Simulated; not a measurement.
# The perfect C wire along [111], 74 atoms a period, H-terminated, part 2 of 2

Wanted: the relaxed geometry and the bands of the C wire along [111], 74 atoms a period, H-terminated.

DFT PBE, plane waves, PAW; relaxation of a wire's period; PAW set soft_1 (the session's first sound run).

So far. Step 2 (Relaxation of atoms and period): The cell's length comes to 6.257 Å with spin left out.

**3. The perfect wire**

This step: DFT PBE, plane waves, PAW; bands of a perfect wire; PAW set soft_1.

At the relaxed period the bands are computed along the axis; those that cross an energy going forward count the channels that a perfect wire would open there.

Input file input.yaml:

```yaml
crystal:
  lattice:
    - [16.202, 0.0, 0.0]
    - [0.0, 17.657, 0.0]
    - [0.0, 0.0, 6.2571771106]
  atoms:
    - { symbol: C, position: [0.265446838, 0.375727081, 0.009886379] }
    - { symbol: C, position: [0.421293316, 0.375332855, 0.000297997] }
    - { symbol: C, position: [0.5, 0.25277543, 0.996147047] }
    - { symbol: C, position: [0.5, 0.499988081, 0.999807149] }
    - { symbol: C, position: [0.578706684, 0.375332855, 0.000297997] }
    - { symbol: C, position: [0.65700312, 0.499770306, 0.000298695] }
    - { symbol: C, position: [0.734553162, 0.375727081, 0.009886379] }
    - { symbol: C, position: [0.266681218, 0.376381353, 0.253850994] }
    - { symbol: C, position: [0.265446838, 0.624248602, 0.240113621] }
    - { symbol: C, position: [0.34299688, 0.500205377, 0.249701305] }
    - { symbol: C, position: [0.421703936, 0.375115118, 0.249700002] }
    - { symbol: C, position: [0.421293316, 0.624642828, 0.249702003] }
    - { symbol: C, position: [0.5, 0.251467599, 0.240111434] }
    - { symbol: C, position: [0.5, 0.747200253, 0.253852953] }
    - { symbol: C, position: [0.5, 0.499987602, 0.250192851] }
    - { symbol: C, position: [0.578296064, 0.375115118, 0.249700002] }
    - { symbol: C, position: [0.578706684, 0.624642828, 0.249702003] }
    - { symbol: C, position: [0.65700312, 0.500205377, 0.249701305] }
    - { symbol: C, position: [0.733318782, 0.376381353, 0.253850994] }
    - { symbol: C, position: [0.734553162, 0.624248602, 0.240113621] }
    - { symbol: H, position: [0.209803964, 0.485239616, 0.28307085] }
    - { symbol: H, position: [0.340983449, 0.276754972, 0.2830673] }
    - { symbol: H, position: [0.368821282, 0.737968679, 0.283071141] }
    - { symbol: H, position: [0.631178718, 0.737968679, 0.283071141] }
    - { symbol: H, position: [0.659016551, 0.276754972, 0.2830673] }
    - { symbol: H, position: [0.790196036, 0.485239616, 0.28307085] }
    - { symbol: H, position: [0.211190425, 0.34698462, 0.314669505] }
    - { symbol: H, position: [0.20838659, 0.597428024, 0.296510918] }
    - { symbol: H, position: [0.262231397, 0.683002331, 0.296511059] }
    - { symbol: H, position: [0.446156419, 0.219534963, 0.296508484] }
[... 80 atom lines left out ...]
    - { symbol: C, position: [0.266681218, 0.62359433, 0.996149006] }
    - { symbol: C, position: [0.34299688, 0.499770306, 0.000298695] }
    - { symbol: C, position: [0.421703936, 0.624860565, 0.000299998] }
    - { symbol: C, position: [0.5, 0.748508084, 0.009888566] }
    - { symbol: C, position: [0.578296064, 0.624860565, 0.000299998] }
    - { symbol: C, position: [0.733318782, 0.62359433, 0.996149006] }
kpoints:
  mp_grid: { grid: [1, 1, 13] }
  band_path: { path: ["Γ", Z], npoints: 90 }
scf:
  occupations: { method: fermi_dirac, width: 0.05 }
hamiltonian:
  xc: pbe
  pseudopotentials: { kind: paw, paw: { folder: soft_1 } }
output:
  dos: { e_range: [-5, 4] }
  write_potential: true
  write_density: true
  volumetric_format: npy
```

On the command line:

```console
dft run input.yaml --threads 16 --pin off --max-ram 61440MiB --backend cuda --events-out ev --progress --plain --runs-dir out --max-vram 78GiB
```

Numbers of over 12 decimals in the logs are rounded to 6 here.

The log of the run:

```text
[...]
Crystal: 116 atoms, lattice volume = 1790.045 Å³
Basis set: ecut = 420 eV, 34925 PW (Γ)
Bands: 285, of which v1, the nominal top of the filled ones, is band 169 counted from 1 (168 counted from 0)
Symmetry: 4 space group operations
[...]
k-points: 7 of 13
[...]
SCF iter   1: F=—  HF=-19284.504488 eV  |F-HF|=—  |Δ(HF+E_count)|=         —  Δρ=8.53e-2  dr2=1.34e2  ethr=3.10e-3  ⟨swp⟩=7.3  Hψ=10257  notcnv=0  defer=520
[...]
SCF iter   6: F=—  HF=-19237.543977 eV  |F-HF|=—  |Δ(HF+E_count)|=   4.02e-3  Δρ=2.60e-4  dr2=6.70e-4  ethr=3.70e-6  ⟨swp⟩=2.0  Hψ=2269  notcnv=0  defer=761
[...]
SCF iter   8: F=—  HF=-19237.545023 eV  |F-HF|=—  |Δ(HF+E_count)|=   4.48e-4  Δρ=1.38e-5  dr2=1.56e-6  ethr=2.08e-8  ⟨swp⟩=2.0  Hψ=3175  notcnv=0  defer=761
[...]
SCF iter  10: F=-19237.545026 eV  HF=-19237.545026 eV  |F-HF|=6.40e-10  |Δ(HF+E_count)|=   4.91e-8  Δρ=1.15e-6  dr2=1.97e-8  ethr=2.96e-11  ⟨swp⟩=30.9  Hψ=19245  notcnv=0
SCF 1 converged in 10 iterations: F = -19237.545026 eV  dr2 = 1.97e-8
[...]
NSCF: frozen V_eff on 91 k-points
[...]
SCF converged after 10 iterations
[...]
```

The job ended after 39 s (1 × NVIDIA GB200 with 16 threads of Arm Neoverse V2, shared host; peak memory 2.1 GiB; 8 min of CPU time).

Numbers from this step:

```yaml
band_gap: 2.869 eV
```

The electronic bands at the labelled points (eV, zero at the Fermi level; v1 is the highest filled band, c1 the lowest empty one):

```csv
point,v4,v3,v2,v1,c1,c2,c3,c4
Γ,-1.96,-1.86,-1.86,-1.42,1.45,1.74,1.87,2.00
halfway,-2.54,-2.22,-1.91,-1.91,1.64,1.95,2.08,2.20
Z,-2.26,-2.26,-2.25,-2.25,2.21,2.32,2.55,2.55
```

The gap is 2.87 eV, with spin left out.

The path shows a direct gap of 2.87 eV (valence top at Γ, conduction bottom at Γ).

**4. Levels at the same atoms, cutoff 500 eV, k-mesh 1×1×10**

This step: DFT r2SCAN, plane waves, PAW; bands of a perfect wire at the PBE geometry; PAW set soft_1.

The atoms stay at the PBE geometry and the functional changes. r2SCAN also reads the kinetic-energy density; it often gives larger moments and wider gaps than PBE, at a higher cost. Against the first PBE run of this kind, the cutoff is 500 eV against 420 and the mesh along the wire has 10 points against 13.

input.yaml, as its differences from that of step 3:

```diff
@@ -44,3 +44,3 @@
 kpoints:
-  mp_grid: { grid: [1, 1, 13] }
+  mp_grid: { grid: [1, 1, 10] }
   band_path: { path: ["Γ", Z], npoints: 90 }
@@ -49,8 +49,3 @@
 hamiltonian:
-  xc: pbe
+  xc: r2scan
   pseudopotentials: { kind: paw, paw: { folder: soft_1 } }
-output:
-  dos: { e_range: [-5, 4] }
-  write_potential: true
-  write_density: true
-  volumetric_format: npy
```

The log of the run:

```text
[...]
Crystal: 116 atoms, lattice volume = 1790.045 Å³
Basis set: ecut = 500 eV, 45501 PW (Γ), exchange–correlation on 480×540×192 points (64 copies of the dense FFT grid, shifted against one another)
Bands: 285, of which v1, the nominal top of the filled ones, is band 169 counted from 1 (168 counted from 0)
Symmetry: 4 space group operations
[...]
k-points: 6 of 10
[...]
SCF iter   1: F=—  HF=-19327.410335 eV  |F-HF|=—  |Δ(HF+E_count)|=         —  Δρ=8.25e-2  dr2=1.23e2  dr2_τ=2.13e1  ethr=3.10e-3  ⟨swp⟩=7.8  Hψ=9412  notcnv=0  defer=415
[...]
SCF iter   6: F=—  HF=-19295.365489 eV  |F-HF|=—  |Δ(HF+E_count)|=   6.78e-3  Δρ=2.06e-4  dr2=4.77e-4  dr2_τ=8.76e-5  ethr=2.86e-6  ⟨swp⟩=2.2  Hψ=2015  notcnv=0  defer=651
[...]
SCF iter   8: F=—  HF=-19295.366421 eV  |F-HF|=—  |Δ(HF+E_count)|=   1.48e-4  Δρ=1.19e-5  dr2=1.29e-6  dr2_τ=2.44e-7  ethr=1.03e-8  ⟨swp⟩=2.0  Hψ=2674  notcnv=0  defer=651
[...]
SCF iter  10: F=-19295.366424 eV  HF=-19295.366424 eV  |F-HF|=8.36e-9  |Δ(HF+E_count)|=   8.87e-8  Δρ=8.98e-7  dr2=1.42e-8  dr2_τ=1.93e-9  ethr=2.96e-11  ⟨swp⟩=6.0  Hψ=6048  notcnv=0
SCF 1 converged in 10 iterations: F = -19295.366424 eV  dr2 = 1.42e-8
[...]
the band table was solved once the SCF had ended and its energy, with any forces and stress, was formed, with the checks that follow a solve (8433 applications of the Hamiltonian). They found nothing against the state; the energy, forces and stress were not computed again (output.eigenvalues in the input reference)
[...]
SCF converged after 10 iterations
[...]
```

Run time: 42 s. Hardware: 1 × NVIDIA GB200 with 16 threads; peak memory 3.8 GiB.

This step gave:

| Item | Value |
| --- | --- |
| band gap | 3.395 eV |

The electronic bands at the labelled points (eV, zero at the Fermi level; v1 is the highest filled band, c1 the lowest empty one):

```csv
point,v4,v3,v2,v1,c1,c2,c3,c4
Γ,-2.27,-2.16,-2.16,-1.68,1.72,2.01,2.16,2.26
halfway,-2.88,-2.55,-2.22,-2.22,1.90,2.22,2.37,2.47
Z,-2.59,-2.59,-2.58,-2.58,2.48,2.59,2.82,2.83
```

The gap is 3.39 eV, against 2.87 eV under PBE at the relaxed period.

**5. Outcome**

| Item | Value |
| --- | --- |
| cell length, PBE | 6.257 Å |
| gap, PBE | 2.87 eV |
| gap, r2SCAN | 3.39 eV |

What this shows: Under PBE the cell's length is 6.26 Å, and a gap of 2.87 eV makes it a semiconductor. At the relaxed period the wire is gapped under every functional, from 2.87 eV (PBE) to 3.39 eV (r2SCAN). Weak screening in one dimension makes quasiparticle gaps larger than the semilocal gaps, as a rule.

[Logs are printed without paths, hosts, clocks, repeated set-up lines and the standing remarks that a program may print on its own settings, such as how far it seeks lower states.]

[Hosts, paths, dates, database ids (printed as entryN), source tags and the programs' standing remarks are cut or masked in the printed files.]
